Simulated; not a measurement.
# Simulated STM of Rh(100)-c(2x2)-H, hollow site, part 2 of 3

Wanted: filled- and empty-state images of Rh(100)-c(2x2)-H, hollow site.

Plane-wave DFT, PBE, built-in PAW (the session's first sound run).

So far. Step 2 (Relaxation): The work function of the upper face is 5.26 eV.

## Step 3: Images and spectra

This step: plane-wave DFT, PBE, built-in PAW; Tersoff-Hamann images.

In the Tersoff-Hamann model the current follows the density of the states between the Fermi level and the bias, at the tip's place. That density is a faint tail, so the mesh is dense, empty bands are added and converged tightly, and narrow windows give the spectrum.

Contents of input.yaml:

```yaml
crystal:
  lattice:
    - [3.8, 0.0, 0.0]
    - [0.0, 3.8, 0.0]
    - [0.0, 0.0, 23.2]
  atoms:
    - { symbol: Rh, position: [0.0, 0.5, 0.3663793103] }
    - { symbol: Rh, position: [0.5, 0.0, 0.3663793103] }
    - { symbol: Rh, position: [0.0, 0.0, 0.4482758621] }
    - { symbol: Rh, position: [0.5, 0.5, 0.4482758621] }
    - { symbol: Rh, position: [0.0, 0.5, 0.5315124011] }
    - { symbol: Rh, position: [0.5, 0.0, 0.5314710012] }
    - { symbol: Rh, position: [0.0, 0.0, 0.61335962] }
    - { symbol: Rh, position: [0.5, 0.5, 0.61335962] }
    - { symbol: H, position: [0.5, 0.0, 0.639253973] }
kpoints:
  mp_grid: { grid: [16, 16, 1] }
hamiltonian:
  xc: pbe
scf:
  occupations: { method: fermi_dirac, width: 0.05 }
  convergence: { dr2_threshold: 1.0e-09 }
  n_extra_bands: 20
efield:
  axis: 3
  dipole_correction: true
  ramp_position: 0.97
  ramp_width: 0.06
output:
  band_densities:
    - { e_range: [-0.1, 0] }
    - { e_range: [-0.5, 0] }
    - { e_range: [-1.0, 0] }
    - { e_range: [0, 0.1] }
    - { e_range: [0, 0.5] }
    - { e_range: [0, 1.0] }
    - { e_range: [-2.0, -1.8] }
    - { e_range: [-1.8, -1.6] }
    - { e_range: [-1.6, -1.4] }
    - { e_range: [-1.4, -1.2] }
    - { e_range: [-1.2, -1.0] }
    - { e_range: [-1.0, -0.8] }
    - { e_range: [-0.8, -0.6] }
    - { e_range: [-0.6, -0.4] }
    - { e_range: [-0.4, -0.2] }
    - { e_range: [-0.2, 0.0] }
    - { e_range: [0.0, 0.2] }
    - { e_range: [0.2, 0.4] }
    - { e_range: [0.4, 0.6] }
    - { e_range: [0.6, 0.8] }
    - { e_range: [0.8, 1.0] }
    - { e_range: [1.0, 1.2] }
    - { e_range: [1.2, 1.4] }
    - { e_range: [1.4, 1.6] }
    - { e_range: [1.6, 1.8] }
    - { e_range: [1.8, 2.0] }
  band_residual_tolerance: 0.0001
  dos: { projected: true, e_range: [-5, 4] }
  write_potential: true
  write_density: true
  volumetric_format: npy
basis:
  ecutwfc: "600 eV"
```

Launch:

```console
$ dft run input.yaml --threads 4 --pin off --max-ram 6144MiB --backend cpu --events-out ev --progress --plain --runs-dir out
```

Numbers of over 12 decimals in the logs are rounded to 6 here.

Log:

```text
[...]
Crystal: 9 atoms, lattice volume = 335.008 Å³
Basis set: ecut = 600 eV, 11149 PW (Γ)
Bands: 89, of which v1, the nominal top of the filled ones, is band 69 counted from 1 (68 counted from 0)
Symmetry: 8 space group operations
[...]
k-points: 45 of 256
[...]
SCF iter   1: F=—  HF=-51235.190108 eV  |F-HF|=—  |Δ(HF+E_count)|=         —  Δρ=9.33e-3  dr2=2.62e0  ethr=1.77e-3  p=-0.002 e·Å  D=-1.32e-3 V/Å  ΔV_dip=0.03 eV  dr2_dipole=7.51e-1  V_vac-E_F(+/−)=4.73/4.70 eV  ⟨swp⟩=7.9  Hψ=17855  notcnv=0  defer=149
[...]
SCF iter  11: F=-51235.151812 eV  HF=-51235.151812 eV  |F-HF|=1.54e-9  |Δ(HF+E_count)|=   8.14e-9  Δρ=3.34e-7  dr2=4.02e-10  ethr=1.00e-12  p=-0.012 e·Å  D=-6.63e-3 V/Å  ΔV_dip=0.15 eV  dr2_dipole=8.36e-13  V_vac-E_F(+/−)=5.26/5.10 eV  ⟨swp⟩=19.7  Hψ=17542  notcnv=0
SCF 1 converged in 11 iterations: F = -51235.151812 eV  dr2 = 4.02e-10
[...]
WARN: The output density's exchange-correlation potential varies sharply where the density is thin. Do not read a vacuum level from v_tot or v_xc, or from such a field of the output density. On a cell that repeats whose density bears no net charge and no dipole along the vacuum's axis use v_es (v_loc + v_h of the components); under efield.dipole_correction with no amplitude use v_es + v_field, which holds any externa [...]
SCF converged after 11 iterations
Free energy (F): -51235.151812 eV
[...]
Internal energy: -51235.030564 eV  (E = F + TS)
E sigma→0 (E₀):  -51235.091188 eV
Entropy (-TS):   -0.121249 eV (-13.472 meV/atom)
Fermi energy:    3.935018 eV
Dipole field:    D = -0.006630 V/Å  (p = -0.012275 e·Å, saw-weighted, corrected)
Work function:   Φ+ = 5.2577 eV   Φ− = 5.1039 eV
[...]
--- Band table (eV; the first three rows and the last of 45) ---
  k-point 0: bands = [... 65 lower, 4.1115, 4.2010, 4.3396, 4.4059, 4.5631, 4.6737, 4.6737, 4.9626, ... 16 higher]
  k-point 1: bands = [... 65 lower, 4.1519, 4.1710, 4.2571, 4.4546, 4.5127, 4.6699, 4.7235, 4.8357, ... 16 higher]
  k-point 2: bands = [... 65 lower, 3.8814, 4.0826, 4.1667, 4.3413, 4.4046, 4.4652, 4.6615, 4.7055, ... 16 higher]
  k-point 44: bands = [... 65 lower, 3.6698, 3.7003, 3.7032, 4.3302, 4.3721, 4.3721, 4.3744, 4.5980, ... 16 higher]
--- Band densities, each state counted as filled ---
  window                                       electrons  max residual (eV)  cut levels
  e_range: [-0.1, 0]                            1.359375             3.9e-6           0
  e_range: [-0.5, 0]                            7.187500             3.9e-6           0
  e_range: [-1, 0]                             14.179688             3.9e-6           0
  e_range: [0, 0.1]                             1.562500             1.6e-5           0
  e_range: [0, 0.5]                             6.656250             4.9e-5           0
  e_range: [0, 1]                              11.890625             4.9e-5           0
  e_range: [-2, -1.8]                           1.687500             3.0e-6           0
  e_range: [-1.8, -1.6]                         2.609375             2.9e-6           0
  e_range: [-1.6, -1.4]                         3.539062             2.7e-6           0
  e_range: [-1.4, -1.2]                         2.125000             2.9e-6           0
  e_range: [-1.2, -1]                           2.695312             2.8e-6           0
  e_range: [-1, -0.8]                           2.406250             2.3e-6           0
  e_range: [-0.8, -0.6]                         3.140625             3.1e-6           0
  e_range: [-0.6, -0.4]                         2.554688             3.0e-6           0
  e_range: [-0.4, -0.2]                         2.632812             3.0e-6           0
  e_range: [-0.2, 0]                            3.445312             3.9e-6           0
  e_range: [0, 0.2]                             2.539062             4.6e-5           0
  e_range: [0.2, 0.4]                           2.609375             4.9e-5           0
  e_range: [0.4, 0.6]                           3.648438             4.7e-5           0
  e_range: [0.6, 0.8]                           2.265625             4.8e-5           0
  e_range: [0.8, 1]                             0.828125             4.2e-5           0
  e_range: [1, 1.2]                             0.562500             3.0e-5           0
  e_range: [1.2, 1.4]                           0.750000             3.0e-5           0
  e_range: [1.4, 1.6]                           0.421875             3.1e-5           0
  e_range: [1.6, 1.8]                           0.437500             2.6e-5           0
  e_range: [1.8, 2]                             0.304688             2.5e-5           0
```

Elapsed: 94 s, on 4 threads of Arm Neoverse V1, shared host; peak memory 2.8 GiB; 6.1 min of CPU time.

In the SCF lines HF is the Harris–Foulkes energy and dr2 the Hartree energy of the density residual, in eV; the loop may stop once dr2 is under the threshold and the program's other checks hold. Hψ counts applications of the Hamiltonian.

This step gave:

| Property | Result |
| --- | --- |
| energy at zero smearing | -51235.0912 eV |
| work function, upper face | 5.258 eV |
| work function, lower face | 5.104 eV |
| dipole along the normal | -0.01228 e·Å |
| decay constant at -0.1 V | 1.278 Å⁻¹ |
| decay constant at -0.5 V | 1.305 Å⁻¹ |
| decay constant at -1 V | 1.317 Å⁻¹ |
| decay constant at +0.1 V | 1.278 Å⁻¹ |
| decay constant at +0.5 V | 1.215 Å⁻¹ |
| decay constant at +1 V | 1.180 Å⁻¹ |
| step between the vacuum levels | 0.1538 eV |

Tip height over the top atom over a1 and a2. Constant current at the density 1.107e-05 e/Å^3, sample bias +0.5 V.

Values in Å, 16 rows by 16 columns:
```
3.530 3.528 3.521 3.511 3.499 3.487 3.477 3.470 3.468 3.470 3.477 3.487 3.499 3.511 3.521 3.528
3.523 3.521 3.516 3.508 3.498 3.489 3.482 3.477 3.475 3.477 3.482 3.489 3.498 3.508 3.516 3.521
3.513 3.512 3.508 3.503 3.498 3.493 3.489 3.487 3.486 3.487 3.489 3.493 3.498 3.503 3.508 3.512
3.501 3.500 3.500 3.499 3.498 3.498 3.498 3.499 3.499 3.499 3.498 3.498 3.498 3.499 3.500 3.500
3.489 3.489 3.491 3.494 3.499 3.503 3.508 3.511 3.512 3.511 3.508 3.503 3.499 3.494 3.491 3.489
3.478 3.480 3.484 3.491 3.500 3.508 3.516 3.521 3.523 3.521 3.516 3.508 3.500 3.491 3.484 3.480
3.471 3.473 3.480 3.489 3.500 3.512 3.521 3.528 3.530 3.528 3.521 3.512 3.500 3.489 3.480 3.473
3.469 3.471 3.478 3.489 3.501 3.513 3.523 3.530 3.533 3.530 3.523 3.513 3.501 3.489 3.478 3.471
3.471 3.473 3.480 3.489 3.500 3.512 3.521 3.528 3.530 3.528 3.521 3.512 3.500 3.489 3.480 3.473
3.478 3.480 3.484 3.491 3.500 3.508 3.516 3.521 3.523 3.521 3.516 3.508 3.500 3.491 3.484 3.480
3.489 3.489 3.491 3.494 3.499 3.503 3.508 3.511 3.512 3.511 3.508 3.503 3.499 3.494 3.491 3.489
3.501 3.500 3.500 3.499 3.498 3.498 3.498 3.499 3.499 3.499 3.498 3.498 3.498 3.499 3.500 3.500
3.513 3.512 3.508 3.503 3.498 3.493 3.489 3.487 3.486 3.487 3.489 3.493 3.498 3.503 3.508 3.512
3.523 3.521 3.516 3.508 3.498 3.489 3.482 3.477 3.475 3.477 3.482 3.489 3.498 3.508 3.516 3.521
3.530 3.528 3.521 3.511 3.499 3.487 3.477 3.470 3.468 3.470 3.477 3.487 3.499 3.511 3.521 3.528
3.533 3.530 3.523 3.512 3.499 3.486 3.475 3.468 3.466 3.468 3.475 3.486 3.499 3.512 3.523 3.530
```
Columns: a1 from 0 to 0.938; rows upwards: a2 from 0 to 0.938.

Tip height over the top atom over a1 and a2. Constant current at the density 2.436e-05 e/Å^3, sample bias +1 V.

Ten even steps from '0' (3.457 Å) to '9' (3.524 Å):
```
9988766555667889
8887766666667788
7766666666666667
5555667777766555
3334567888765433
1123568898865321
0013578999875310
0013578999875310
0013578999875310
1123568898865321
3334567888765433
5555667777766555
7766666666666667
8887766666667788
9988766555667889
9998766555667899
```
Columns: a1 from 0 to 0.938; rows upwards: a2 from 0 to 0.938.

Tip height over the top atom over a1 and a2. Constant current at the density 2.214e-06 e/Å^3, sample bias -0.1 V.

Ten even steps from '_' (3.38 Å) to '@' (3.54 Å):
```
@@@@%%##++==::______::==++##%%@@
@@@@%%##**==--::..::--==**##%%@@
@@@@%%%%**++====--====++**%%%%@@
@@@@%%%%##****++++++****##%%%%@@
@@@@%%%%%%%%##########%%%%%%%%@@
%%%%%%%%%%%%%%%%%%%%%%%%%%%%%%%%
%%%%%%@@@@@@@@@@@@@@@@@@@@@@%%%%
%%%%%%@@@@@@@@@@@@@@@@@@@@@@%%%%
%%%%%%@@@@@@@@@@@@@@@@@@@@@@%%%%
%%%%%%%%%%%%%%%%%%%%%%%%%%%%%%%%
@@@@%%%%%%%%##########%%%%%%%%@@
@@@@%%%%##****++++++****##%%%%@@
@@@@%%%%**++====--====++**%%%%@@
@@@@%%##**==--::..::--==**##%%@@
@@@@%%##++==::______::==++##%%@@
@@@@%%##++--..______..--++##%%@@
```
Columns: a1 from 0 to 0.938; rows upwards: a2 from 0 to 0.938.

Tip height over the top atom over a1 and a2. Constant current at the density 2.221e-05 e/Å^3, sample bias -1 V.

Ten even steps from '_' (3.449 Å) to '@' (3.529 Å):
```
@@@@%%##++--..______..--++##%%@@
@@@@%%##++==::......::==++##%%@@
%%%%##**++====------====++**##%%
######****++++++++++++++****####
************##########**********
++++****####%%%%%%%%%%####****++
++++++**##%%@@@@@@@@@@%%##**++++
==++++**##%%@@@@@@@@@@%%##**++++
++++++**##%%@@@@@@@@@@%%##**++++
++++****####%%%%%%%%%%####****++
************##########**********
######****++++++++++++++****####
%%%%##**++====------====++**##%%
@@@@%%##++==::......::==++##%%@@
@@@@%%##++--..______..--++##%%@@
@@@@%%##++--..______..--++##%%@@
```
Columns: a1 from 0 to 0.938; rows upwards: a2 from 0 to 0.938.

Density over a1 and a2. Constant height 3.5 Å over the top atom, sample bias +0.5 V.

Ten even steps from '0' (1.02 × 1e-5 e/Å³) to '9' (1.20 × 1e-5 e/Å³):
```
9986421000124689
8875432111234578
6665433222334566
4444444444444444
3333455666554333
1123467888764321
0113468999864311
0013468999864310
0113468999864311
1123467888764321
3333455666554333
4444444444444444
6665433222334566
8875432111234578
9986421000124689
9986421000124689
```
Columns: a1 from 0 to 0.938; rows upwards: a2 from 0 to 0.938.

Local density of states 4 A over the top atom against energy, zero at the Fermi level; values in e/(Å³ eV):

```csv
energy (eV),mean over the cell,over H (atom 9),over Rh (atom 7)
-1.90,1.3e-6,1.2e-6,1.2e-6
-1.70,1.9e-6,1.6e-6,1.9e-6
-1.50,1.7e-6,1.6e-6,1.7e-6
-1.30,4.4e-6,4.4e-6,4.4e-6
-1.10,8.5e-6,8.7e-6,8.6e-6
-0.90,4.3e-6,4.5e-6,4.5e-6
-0.70,7.2e-6,6.3e-6,7.4e-6
-0.50,4.9e-6,4.8e-6,5.1e-6
-0.30,6.1e-6,5.5e-6,6.5e-6
-0.10,7.3e-6,6.1e-6,7.8e-6
-0.05,6.2e-6,5.0e-6,6.6e-6
0.05,4.8e-6,4.2e-6,5.1e-6
0.10,6.2e-6,6.2e-6,6.5e-6
0.30,5.0e-6,4.1e-6,5.4e-6
0.50,1.1e-5,1.1e-5,1.2e-5
0.70,6.7e-6,6.6e-6,6.8e-6
0.90,8.2e-6,9.3e-6,8.4e-6
1.10,7.1e-6,5.9e-6,7.4e-6
1.30,1.8e-5,1.8e-5,1.8e-5
1.50,4.7e-6,4.8e-6,4.8e-6
1.70,1.3e-5,1.3e-5,1.3e-5
1.90,1.9e-5,1.9e-5,1.9e-5
```

States from -0.5 to 0 eV. Table of planar mean of the window's density by height over the top atom:

```csv
height over the top atom (Å),planar mean of the window's density (e/Å³)
1.50,0.00187
1.75,9.9e-4
2.00,5.3e-4
2.25,2.8e-4
2.50,1.5e-4
2.75,7.8e-5
3.00,4.1e-5
3.25,2.1e-5
3.50,1.1e-5
3.75,5.8e-6
4.00,3.0e-6
4.25,1.6e-6
4.50,8.2e-7
4.75,4.3e-7
5.00,2.2e-7
5.25,1.2e-7
5.50,6.0e-8
5.75,3.2e-8
6.00,1.7e-8
6.25,8.8e-9
6.50,4.7e-9
6.75,2.5e-9
```

Projected DOS per atom over height of the atomic layer and energy from the Fermi level. Layers: Rh2 Rh2 Rh2 Rh2 H from below.

Ten even steps from '0' (0.02 states/eV) to '9' (2.61 states/eV), each cell a mean:
```
00000
00000
00000
00000
00000
00000
10110
22220
67750
75560
85470
85580
64460
95580
72350
76680
67860
45540
44430
55550
57650
37620
```
Columns: height of the atomic layer (Å) from 8.5 to 14.8 (not evenly spaced); rows upwards: energy from the Fermi level (eV) from -4.97 to 3.92.

Band density in the ca plane at fractional y = 0.000, with atoms of Rh and H within 0.2 Å of it.

Ten steps, logarithmic in the rise over the least value, from '0' (0.00 Å⁻³) to '9' (0.13 Å⁻³), each cell a mean:
```
00111112468875200026899853100000000000000000
01122322246763222214677642100000000000000000
01235665223432356522344321100000000000000000
01357887410112578752111111000000000000000000
02368998620003678763100110000000000000000000
01358998520002578763101110000000000000000000
01246776312222467642222221000000000000000000
01233443235642234323555532100000000000000000
00112212357874211125888753100000000000000000
00111112478986200036999863200000000000000000
```
Columns run along c (16.0 Å, from fractional 0.28 to 0.97 of the cell), rows up along a (3.8 Å). Atoms in or near the plane, at fractional coordinates: Rh at (0.37, 0.50), Rh at (0.45, 0.00), Rh at (0.53, 0.50), Rh at (0.61, 0.00), H at (0.64, 0.50).

Band density in the ca plane at fractional y = 0.000, with atoms of Rh and H within 0.2 Å of it.

Ten steps, logarithmic in the rise over the least value, from '0' (0.00 Å⁻³) to '9' (0.74 Å⁻³), each cell a mean:
```
00111111367875200026898753100000000000000000
01123332246753222214677542100000000000000000
01245665213432356522344321000000000000000000
02357887521112468752111211000000000000000000
12468999620002678763101211000000000000000000
12468998520012578753101211000000000000000000
01346776312222367632223221000000000000000000
01234443235543234312566432100000000000000000
00112211357864211125788753100000000000000000
00111112478886200036999853100000000000000000
```
Columns run along c (16.0 Å, from fractional 0.28 to 0.97 of the cell), rows up along a (3.8 Å). Atoms in or near the plane, at fractional coordinates: Rh at (0.37, 0.50), Rh at (0.45, 0.00), Rh at (0.53, 0.50), Rh at (0.61, 0.00), H at (0.64, 0.50).

Band density in the ca plane at fractional y = 0.000, with atoms of Rh and H within 0.2 Å of it.

Values in units of 1e-1 Å⁻³, 6 rows by 16 columns, each cell a mean:
```
0.1 0.3 0.2 2.7 4.1 0.3 0.3 5.8 4.5 0.3 0.0 0.0 0.0 0.0 0.0 0.0
0.2 1.4 2.3 0.5 0.7 1.3 1.3 0.8 0.8 0.1 0.0 0.0 0.0 0.0 0.0 0.0
0.3 5.1 9.5 0.6 0.2 4.0 4.4 0.2 0.3 0.1 0.0 0.0 0.0 0.0 0.0 0.0
0.3 3.8 7.1 0.5 0.2 3.2 3.6 0.2 0.3 0.1 0.0 0.0 0.0 0.0 0.0 0.0
0.1 0.8 1.1 0.9 1.5 0.7 0.7 1.9 1.6 0.2 0.0 0.0 0.0 0.0 0.0 0.0
0.1 0.2 0.2 3.8 5.3 0.3 0.3 8.2 6.3 0.4 0.0 0.0 0.0 0.0 0.0 0.0
```
Columns run along c (16.0 Å, from fractional 0.28 to 0.97 of the cell), rows up along a (3.8 Å). Atoms in or near the plane, at fractional coordinates: Rh at (0.37, 0.50), Rh at (0.45, 0.00), Rh at (0.53, 0.50), Rh at (0.61, 0.00), H at (0.64, 0.50).

By hand: a state at energy E under a flat barrier decays with κ = 0.512 √(barrier in eV) Å⁻¹. For the window at +0.1 V the mean barrier is 5.26 − (+0.05) = 5.21 eV, so κ = 1.17 Å⁻¹ for states at the zone centre; the fit gives 1.28 Å⁻¹. It is larger, as for states with momentum along the surface, which decay faster.

Over the biases and setpoints the corrugation runs from 0.067 to 0.16 Å.

(Part 2 of 3 ends here.)

[Logs are printed without paths, hosts, clocks, repeated set-up lines and the standing remarks that a program may print on its own settings, such as how far it seeks lower states.]

[Hosts, paths, dates, database ids (printed as entryN), source tags and the programs' standing remarks are cut or masked in the printed files.]
